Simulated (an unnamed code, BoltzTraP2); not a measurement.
# Carriers in HgH2 (invented, rutile type)

How do electrons and holes move in HgH2 (invented, rutile type)? Find the band edges, their curvature and the transport coefficients against doping.

Calculated with the unnamed code; DFT PBEsol, scalar-relativistic, plane waves, PAW.

Report form: the programs' logs are mostly left out.

## 1. Set-up

It takes space group P4_2/mnm (No. 136, tetragonal). The conventional cell has a = 5.614 Å, b = 5.614 Å, c = 3.649 Å, α = 90.00°, β = 90.00°, γ = 90.00°. Nearest to Hg lie 6 H at 2.39 to 2.42 Å. Nearest to H lie 3 Hg at 2.39 to 2.42 Å. Farther neighbours are not listed.

Structure file:

```cif
data_structure
_symmetry_space_group_name_H-M 'P 1'
_symmetry_Int_Tables_number 1
_cell_length_a 5.6144
_cell_length_b 5.6144
_cell_length_c 3.6494
_cell_angle_alpha 90.000
_cell_angle_beta 90.000
_cell_angle_gamma 90.000
_cell_volume 115.03
loop_
_atom_site_label
_atom_site_type_symbol
_atom_site_fract_x
_atom_site_fract_y
_atom_site_fract_z
_atom_site_occupancy
Hg1 Hg 0.00000 0.00000 0.00000 1
Hg2 Hg 0.50000 0.50000 0.50000 1
H3 H 0.30500 0.30500 0.00000 1
H4 H 0.69500 0.69500 0.00000 1
H5 H 0.80500 0.19500 0.50000 1
H6 H 0.19500 0.80500 0.50000 1
```

## 2. A first look on a coarse mesh

A cheap first run: it tells metal from semiconductor and sets the mesh and the occupations of what follows.

input.yaml reads:

```yaml
crystal:
  lattice:
    - [5.6144, 0.0, 0.0]
    - [0.0, 5.6144, 0.0]
    - [0.0, 0.0, 3.64936]
  atoms:
    - { symbol: Hg, position: [0.0, 0.0, 0.0] }
    - { symbol: Hg, position: [0.5, 0.5, 0.5] }
    - { symbol: H, position: [0.305, 0.305, 0.0] }
    - { symbol: H, position: [0.695, 0.695, 0.0] }
    - { symbol: H, position: [0.805, 0.195, 0.5] }
    - { symbol: H, position: [0.195, 0.805, 0.5] }
kpoints:
  mp_grid: { grid: [4, 4, 6] }
hamiltonian:
  xc: pbesol
scf:
  occupations: { method: gaussian, width: 0.1 }
output:
  forces: true
  stress: true
  eigenvalues: true
```

Command:

```bash
$ dft run input.yaml --threads 4 --pin off --max-ram 9216MiB --backend cpu --events-out ev --progress --plain --runs-dir out
```

The job ended after 0.94 s (4 threads of Arm Neoverse V2, shared host; peak memory 0.4 GiB).

Numbers from this step:

```yaml
free_energy: -27393.3843 eV
energy_at_zero_smearing: -27393.3811 eV
smearing_term_ts: 0.006408 eV
pressure: -11.09 GPa
energy_per_atom: -4565.5635 eV
volume_per_atom: 19.17 Å³
gap_on_the_ground_state_mesh: 0 eV
```

The cell starts stretched (-11.1 GPa), and the mesh shows no gap.

## 3. Rough relaxation

The start is far from rest, so a rough relaxation on the coarse mesh comes first.

Edit input.yaml of step 2 so:

```diff
@@ -22 +22,6 @@
   eigenvalues: true
+relax:
+  adjacent_minimum: "off"
+  f_tol: 0.05
+  max_steps: 80
+  cell: { stress_tol: 0.5 }
```

Run time: 11 s. Hardware: 4 threads; peak memory 0.43 GiB.

The steps of the relaxation:

```
step  energy less that of the first step (eV)  largest force component (eV/Å)  pressure (GPa)  volume (Å³)
   1                                   0.0000                          0.0411          -11.09       115.03
   2                                  -0.9851                          0.0397          -11.05       101.19
   3                                  -1.8314                          0.0101           -9.37        88.42
   4                                  -2.4203                          0.1141           -4.01        75.44
   5                                  -2.6686                          0.3305            2.88        66.66
   6                                  -2.8009                          0.3128            2.80        67.00
   7                                  -3.1831                          0.1260            4.96        70.45
   8                                  -3.4193                          0.2149            2.38        82.91
   9                                  -3.1348                          0.7639           -5.58        94.50
  10                                  -3.4510                          0.0420           -0.09        87.29
 11*                                  -3.4429                          0.0407           -0.14        87.29
```

Relaxation steps marked * repeat the geometry before them on a plane-wave basis chosen anew for their cell, so energy and pressure can jump there. Relaxation step 9 was tried and not accepted.

Forces are held to the 16 operations that the run works with; a distortion that breaks them can't arise in this run.

```
conventional cell, symmetrised  before  after   change
                         a (Å)   5.614  5.038  -10.3 %
                         b (Å)   5.614  5.038  -10.3 %
                         c (Å)   3.649  3.439   -5.8 %
              volume (Å³/atom)   19.17  14.55  -24.1 %
```

The atoms that moved most (Å, as changes of fractional coordinates times the final cell):

```
atom      dx      dy     dz  length
  H3  -0.352  -0.352  0.000   0.498
  H5  -0.352   0.352  0.000   0.498
  H6   0.352  -0.352  0.000   0.498
  H4   0.352   0.352  0.000   0.498
```

A gap read on the k-mesh alone can miss the band edges.

Numbers from this step:

* free energy: -27396.8272 eV
* pressure: -0.1441 GPa
* energy per atom: -4566.1379 eV
* volume per atom: 14.55 Å³
* VBM k: 0.25, 0.25, 0
* CBM k: -0.5, -0.5, -0.5
* gap on the ground-state mesh: 1.596 eV
* direct gap on the ground-state mesh: 2.692 eV

The relaxation ends with a largest force component of 0.041 eV/Å and a pressure of -0.14 GPa.

## 4. Relaxation

Band edges move by tens of meV for each per cent of volume, so cell and ions are relaxed before anything is read from the bands.

input.yaml reads:

```yaml
crystal:
  lattice:
    - [5.0381831267, 0.0, 0.0]
    - [0.0, 5.0381831267, 0.0]
    - [0.0, 0.0, 3.4387058733]
  atoms:
    - { symbol: Hg, position: [0.0, 0.0, 0.0] }
    - { symbol: Hg, position: [0.5, 0.5, 0.5] }
    - { symbol: H, position: [0.2350396479, 0.2350396479, 0.0] }
    - { symbol: H, position: [0.7649603521, 0.7649603521, 0.0] }
    - { symbol: H, position: [0.7350396479, 0.2649603521, 0.5] }
    - { symbol: H, position: [0.2649603521, 0.7350396479, 0.5] }
kpoints:
  mp_grid: { grid: [6, 6, 8] }
hamiltonian:
  xc: pbesol
scf:
  occupations: { method: gaussian, width: 0.02 }
output:
  forces: true
  stress: true
  eigenvalues: true
  write_density: true
  write_potential: true
  elf: true
  volumetric_format: npy
relax:
  adjacent_minimum: "off"
  f_tol: 0.005
  max_steps: 80
  cell: { stress_tol: 0.05 }
```

The job ended after 8.5 s (4 threads; peak memory 0.44 GiB; 32 s of CPU time).

The steps of the relaxation:

```
step  energy less that of the first step (eV)  largest force component (eV/Å)  pressure (GPa)  volume (Å³)
   1                                   0.0000                          0.0408           -0.15        87.29
   2                                  -0.0022                          0.0037            0.04        87.77
   3                                  -0.0036                          0.0213            0.09        88.17
   4                                  -0.0041                          0.0086            0.03        88.03
   5                                  -0.0042                          0.0009           -0.01        87.92
  6*                                  -0.0047                          0.0009            0.00        87.92
```

Relaxation steps marked * repeat the geometry before them on a plane-wave basis chosen anew for their cell, so energy and pressure can jump there.

Forces are held to the 16 operations that the run works with; a distortion that breaks them can't arise in this run.

```
conventional cell, symmetrised  before  after  change
                         a (Å)   5.038  5.125  +1.7 %
                         b (Å)   5.038  5.125  +1.7 %
                         c (Å)   3.439  3.347  -2.7 %
              volume (Å³/atom)   14.55  14.65  +0.7 %
```

The atoms that moved most (Å, as changes of fractional coordinates times the final cell):

```
atom      dx      dy     dz  length
  H4   0.024   0.024  0.000   0.034
  H5  -0.024   0.024  0.000   0.034
  H6   0.024  -0.024  0.000   0.034
  H3  -0.024  -0.024  0.000   0.034
```

The relaxed structure:

```xyz
6
Lattice="5.1252 0.0000 0.0000 0.0000 5.1252 0.0000 0.0000 0.0000 3.3471" Properties=species:S:1:pos:R:3 pbc="T T T"
Hg    0.0000    0.0000    0.0000
Hg    2.5626    2.5626    1.6736
H     1.1807    1.1807    0.0000
H     3.9445    3.9445    0.0000
H     3.7434    1.3819    1.6736
H     1.3819    3.7434    1.6736
```

This step gave:

* free energy: -27396.8330 eV
* pressure: -0.003689 GPa
* energy per atom: -4566.1388 eV
* volume per atom: 14.65 Å³
* VBM k: 0, 0.3333, 0
* CBM k: 0.3333, 0.3333, -0.5
* gap on the ground-state mesh: 1.718 eV
* direct gap on the ground-state mesh: 2.604 eV

ELF in the ab plane at fractional z = 0.000, with atoms of Hg and H within 0.2 Å of it. It is the smooth field of the valence electrons, not physical close to the nuclei.

Values in units of 1e-1, 14 rows by 14 columns, each cell a mean:
```
 6.3  5.2  4.3  3.0  2.0  0.7  0.1  0.2  2.2  5.0  4.7  3.4  4.1  5.9
 4.9  4.6  3.8  2.5  1.1  0.3  0.1  0.5  4.5  8.6  8.7  6.4  3.7  4.1
 3.5  3.4  2.7  1.4  0.5  0.2  0.2  0.6  4.6  9.3  9.9  9.5  6.4  3.4
 2.8  2.2  1.2  0.5  0.3  0.3  0.4  0.6  2.9  8.2  9.9  9.9  8.7  4.7
 1.9  0.9  0.4  0.3  0.3  0.4  0.6  0.7  1.3  4.4  8.2  9.3  8.6  5.0
 0.6  0.2  0.2  0.2  0.4  0.6  0.7  0.8  0.8  1.3  2.9  4.6  4.5  2.2
 0.1  0.1  0.2  0.4  0.5  0.7  0.8  0.8  0.8  0.7  0.6  0.6  0.5  0.2
 0.4  1.3  2.0  1.6  1.0  0.8  0.8  0.8  0.7  0.6  0.4  0.2  0.1  0.1
 2.3  5.8  8.0  7.3  4.3  1.5  0.8  0.7  0.6  0.4  0.3  0.2  0.3  0.7
 3.4  7.2  9.6  9.8  8.8  4.3  1.0  0.5  0.4  0.3  0.3  0.5  1.1  2.0
 3.1  5.4  9.2 10.0  9.8  7.3  1.6  0.4  0.2  0.3  0.5  1.4  2.5  3.0
 4.0  3.6  6.4  9.2  9.6  8.0  2.0  0.2  0.2  0.4  1.2  2.7  3.8  4.3
 5.6  4.3  3.6  5.4  7.2  5.8  1.3  0.1  0.2  0.9  2.2  3.4  4.6  5.2
 7.4  5.6  4.0  3.1  3.4  2.3  0.4  0.1  0.6  1.9  2.8  3.5  4.9  6.3
```
Columns run along a (5.1 Å), rows up along b (5.1 Å). Atoms in or near the plane, at fractional coordinates: Hg at (0.00, 0.00), H at (0.23, 0.23), H at (0.77, 0.77).

Electrostatic potential energy in the ab plane at fractional z = 0.000, with atoms of Hg and H within 0.2 Å of it. With pseudopotentials it is smooth inside the atoms' cores, unlike the true potential.

Values in eV, 14 rows by 14 columns, each cell a mean:
```
-39 -38 -18   3   9  11  11  11  11  10   7  -4 -31 -39
-34 -24  -4   7  10  11  11  11  11   9   3  -2 -15 -31
 -6  -1   6   9  10  11  11  11  10   5 -22 -26  -2  -4
  7   8   9  10  11  10  10  10   9   5 -19 -22   3   7
 10  10  10  11  10  10  10   9   9   8   5   5   9  10
 11  11  11  11  10  10   9   9   9   9   9  10  11  11
 11  11  11  11  10   9   8   8   9   9  10  11  11  11
 11  11  11  10  10   9   9   8   9  10  10  11  11  11
 11  10   9   8   8   9   9   9  10  10  10  11  11  11
  9   8   1 -11   1   8  10  10  10  10  11  10  10   9
  2   3 -13 -35 -11   8  10  11  11  11  10   9   7   3
-22 -13  -7 -13   1   9  11  11  11  10   9   6  -4 -18
-39 -35 -13   3   8  10  11  11  11  10   8  -1 -24 -38
-38 -39 -22   2   9  11  11  11  11  10   7  -6 -34 -39
```
Columns run along a (5.1 Å; values clipped at the 3rd and 97th percentile), rows up along b (5.1 Å). Atoms in or near the plane, at fractional coordinates: Hg at (0.00, 0.00), H at (0.23, 0.23), H at (0.77, 0.77).

Valence density in the ab plane at fractional z = 0.000, with atoms of Hg and H within 0.2 Å of it. It is the smooth field of the valence electrons, not physical close to the nuclei.

Ten steps, logarithmic in the rise over the least value, from '_' (0 e/Å³) to '@' (16 e/Å³), each cell a mean:
```
@@%%++::____________::--**@@
##**--..__________..::--++**
==--..____________::====----
....______________::--==::::
__________________..::::..__
____________________________
______________..____________
____________________________
____......__________________
....::--::..________________
::--====--..____________..::
**++====::..__________..--++
%%##++--..__________..--**%%
@@%%**::..__________..==##@@
```
Columns run along a (5.1 Å), rows up along b (5.1 Å). Atoms in or near the plane, at fractional coordinates: Hg at (0.00, 0.00), H at (0.23, 0.23), H at (0.77, 0.77).

## 5. Tight relaxation

The runs that follow take small differences, which need a base closer to rest than an ordinary relaxation gives.

input.yaml reads:

```yaml
crystal:
  lattice:
    - [5.1252124248, 0.0, 0.0]
    - [0.0, 5.1252124248, 0.0]
    - [0.0, 0.0, 3.3471104426]
  atoms:
    - { symbol: Hg, position: [0.0, 0.0, 0.0] }
    - { symbol: Hg, position: [0.5, 0.5, 0.5] }
    - { symbol: H, position: [0.230380547, 0.230380547, 0.0] }
    - { symbol: H, position: [0.769619453, 0.769619453, 0.0] }
    - { symbol: H, position: [0.730380547, 0.269619453, 0.5] }
    - { symbol: H, position: [0.269619453, 0.730380547, 0.5] }
kpoints:
  mp_grid: { grid: [6, 6, 8] }
hamiltonian:
  xc: pbesol
scf:
  occupations: { method: fixed }
output:
  forces: true
  stress: true
  eigenvalues: true
relax:
  adjacent_minimum: "off"
  f_tol: 0.001
  max_steps: 60
  cell: { stress_tol: 0.01 }
```

The job ended after 3 s (4 threads; peak memory 0.43 GiB).

Little changed from the start: no atom moved by 0.005 Å and no cell edge by 0.1 %.

## 6. Bands over the whole zone

A mesh of 10×10×14 points at fixed density shows where the extrema lie and feeds the interpolation.

input.yaml, the sections that differ from step 5:

```yaml
kpoints:
  mp_grid: { grid: [6, 6, 8] }
  band_path:
    path:
      - [[0.0, 0.0, 0.0], [0.0, 0.5, 0.0], [0.5, 0.5, 0.0], [0.0, 0.0, 0.0], [0.0, 0.0, 0.5], [0.0, 0.5, 0.5], [0.5, 0.5, 0.5], [0.0, 0.0, 0.5]]
      - [[0.0, 0.5, 0.0], [0.0, 0.5, 0.5]]
      - [[0.5, 0.5, 0.0], [0.5, 0.5, 0.5]]
    npoints: 8
scf:
  occupations: { method: gaussian, width: 0.01 }
  n_extra_bands: 12
output:
  eigenvalues: true
  boltztrap: { nscf_kmesh: [10, 10, 14] }
checkpoint:
  read: start.run
  write: ck
  compress: false
  write_wavefunctions: false
  write_every: 100000
# crystal, hamiltonian: as in step 5
# relax: removed
```

The job ended after 5.7 s (4 threads; peak memory 0.47 GiB).

The electronic bands at the labelled points (eV, zero at the Fermi level of the run; v1 is the highest filled band, c1 the lowest empty one):

```
    point     v4     v3     v2     v1    c1    c2    c3    c4
        Γ  -5.89  -3.08  -3.08  -2.71  3.80  5.47  6.02  6.02
  halfway  -5.90  -4.71  -2.44  -1.16  2.53  4.29  6.01  7.56
        X  -5.87  -5.87  -1.15  -1.15  2.46  2.46  7.71  7.71
  halfway  -5.48  -5.48  -2.41  -2.41  4.07  4.07  7.45  7.45
        M  -4.66  -4.66  -3.76  -3.76  6.09  6.09  6.77  6.77
  halfway  -5.88  -4.45  -3.42  -0.95  2.34  5.75  6.00  7.26
        Γ  -5.89  -3.08  -3.08  -2.71  3.80  5.47  6.02  6.02
  halfway  -5.67  -2.31  -2.29  -2.29  2.13  6.11  6.18  6.18
        Z  -3.31  -3.31  -1.47  -1.47  2.20  2.20  5.33  5.33
  halfway  -3.19  -3.19  -1.95  -1.95  2.38  2.38  5.40  5.40
        R  -2.82  -2.82  -2.65  -2.65  2.56  2.56  5.72  5.72
  halfway  -2.69  -2.69  -2.34  -2.34  1.67  1.67  4.27  4.27
        A  -2.67  -2.67  -1.83  -1.83  0.86  0.86  3.56  3.56
  halfway  -3.07  -2.97  -2.37  -1.66  1.08  3.17  4.20  5.14
        Z  -3.31  -3.31  -1.47  -1.47  2.20  2.20  5.33  5.33
jump to X  -5.87  -5.87  -1.15  -1.15  2.46  2.46  7.71  7.71
  halfway  -5.10  -5.10  -1.19  -1.19  3.28  3.28  4.89  4.89
        R  -2.82  -2.82  -2.65  -2.65  2.56  2.56  5.72  5.72
jump to M  -4.66  -4.66  -3.76  -3.76  6.09  6.09  6.77  6.77
  halfway  -4.14  -4.14  -2.83  -2.83  4.03  4.03  5.00  5.00
        A  -2.67  -2.67  -1.83  -1.83  0.86  0.86  3.56  3.56
```

The path shows an indirect gap of 1.65 eV (valence top between Γ and X, conduction bottom between A and Z). The least direct gap is 2.61 eV.

## 7. Locating the extrema

An extremum need not lie on a mesh point. Small steps around each candidate give slope and curvature, and a Newton step moves towards the true extremum.

input.yaml, the sections that differ from step 6:

```yaml
kpoints:
  mp_grid: { grid: [6, 6, 8] }
output:
  eigenvalues: true
  eigenstates:
    kpoints:
      - [0.4, 0.4, -0.5]
      - [0.45, 0.4, -0.5]
      - [0.4, 0.45, -0.5]
      - [0.4, 0.4, -0.467346617]
      - [0.435355339, 0.435355339, -0.5]
      - [0.435355339, 0.364644661, -0.5]
      - [0.435355339, 0.4, -0.476910572]
      - [0.435355339, 0.4, -0.523089428]
      [... 49 more points cut here ...]
# crystal, hamiltonian, scf, checkpoint: as in step 6
```

Elapsed: 2.6 s, on 4 threads; peak memory 0.41 GiB; 9.5 s of CPU time.

## 8. Search between mesh points

input.yaml, the sections that differ from step 7:

```yaml
output:
  eigenvalues: true
  eigenstates:
    kpoints:
      - [0.387537521, 0.387537521, -0.5]
      - [0.404204187, 0.387537521, -0.5]
      - [0.387537521, 0.404204187, -0.5]
      - [0.387537521, 0.387537521, -0.489115539]
      - [0.399322634, 0.399322634, -0.5]
      - [0.399322634, 0.375752408, -0.5]
      - [0.399322634, 0.387537521, -0.492303524]
      - [0.399322634, 0.387537521, -0.507696476]
      [... 49 more points cut here ...]
# crystal, kpoints, hamiltonian, scf, checkpoint: as in step 7
```

It took 2.6 s on 4 threads; peak memory 0.41 GiB.

## 9. Curvature at the band edges

Central differences along 13 directions give the curvature at each extremum. Two step lengths are used, which the caption names.

input.yaml, the sections that differ from step 8:

```yaml
output:
  eigenvalues: true
  eigenstates:
    kpoints:
      - [0.38808326, 0.38808326, -0.5]
      - [0.394608883, 0.38808326, -0.5]
      - [0.38808326, 0.394608883, -0.5]
      - [0.38808326, 0.38808326, -0.495738327]
      - [0.392697572, 0.392697572, -0.5]
      - [0.392697572, 0.383468948, -0.5]
      - [0.392697572, 0.38808326, -0.496986542]
      - [0.392697572, 0.38808326, -0.503013458]
      [... 151 more points cut here ...]
# crystal, kpoints, hamiltonian, scf, checkpoint: as in step 8
```

Wall time 4.7 s (4 threads); peak memory 0.47 GiB.

Numbers from this step:

* gap: 1.639 eV
* least direct gap at the extrema: 2.615 eV

Principal masses from central differences at 0.008 and 0.03 1/Å; none where several bands meet, where no mass tensor could be fitted or where the gap at the point is too small for a parabola. Band extrema:

```
      band             point      k1      k2      k3  valleys in the zone  degeneracy  E - E_VBM (eV)  direct gap there (eV)  m1 (m_e)  m2 (m_e)  m3 (m_e)  DOS mass of one valley (m_e)  conductivity mass (m_e)  non-parabolicity (1/eV)
conduction  (0.39,0.39,-0.5)  0.3881  0.3881    -0.5                    4           1           1.639                  2.615     0.161      0.17      1.29                         0.328                    0.233                        -
conduction          Γ-Z 0.75       0       0  0.3771                    2           1           2.047                  2.948     0.185     0.261     0.261                         0.233                     0.23                        -
   valence     (0.13,0.29,0)  0.1296  0.2947       0                    8           1               0                  2.977     0.119      9.93      53.7                          3.98                    0.351                     0.44
```

Cartesian directions of the cell. Directional masses, by row:

```
      band             point  branch from the edge  offset from the edge (eV)  m along 100 (m_e)  m along 010 (m_e)  m along 001 (m_e)  m along 110 (m_e)  m along 101 (m_e)  m along 011 (m_e)  m along 111 (m_e)
conduction  (0.39,0.39,-0.5)                     1                          0              0.286              0.286               0.17                1.3              0.213              0.213              0.403
conduction          Γ-Z 0.75                     1                          0              0.261              0.261              0.185              0.261              0.216              0.216               0.23
   valence     (0.13,0.29,0)                     1                          0              0.252              0.224                9.5              0.119              0.491              0.439              0.177
```

The refined gap is 1.639 eV, 79 meV under the value on the ground-state mesh, which misses an extremum. Spin–orbit coupling is left out, and with these heavy atoms it can move the edges and change the masses.

[end of part 1 of 3]

[Launcher and loader lines and one remark on files are left out of these logs.]

[Logs are printed without paths, hosts, clocks, repeated set-up lines and the standing remarks that a program may print on its own settings, such as how far it seeks lower states.]

[Hosts, paths, dates, database ids (printed as entryN), source tags and the programs' standing remarks are cut or masked in the printed files.]
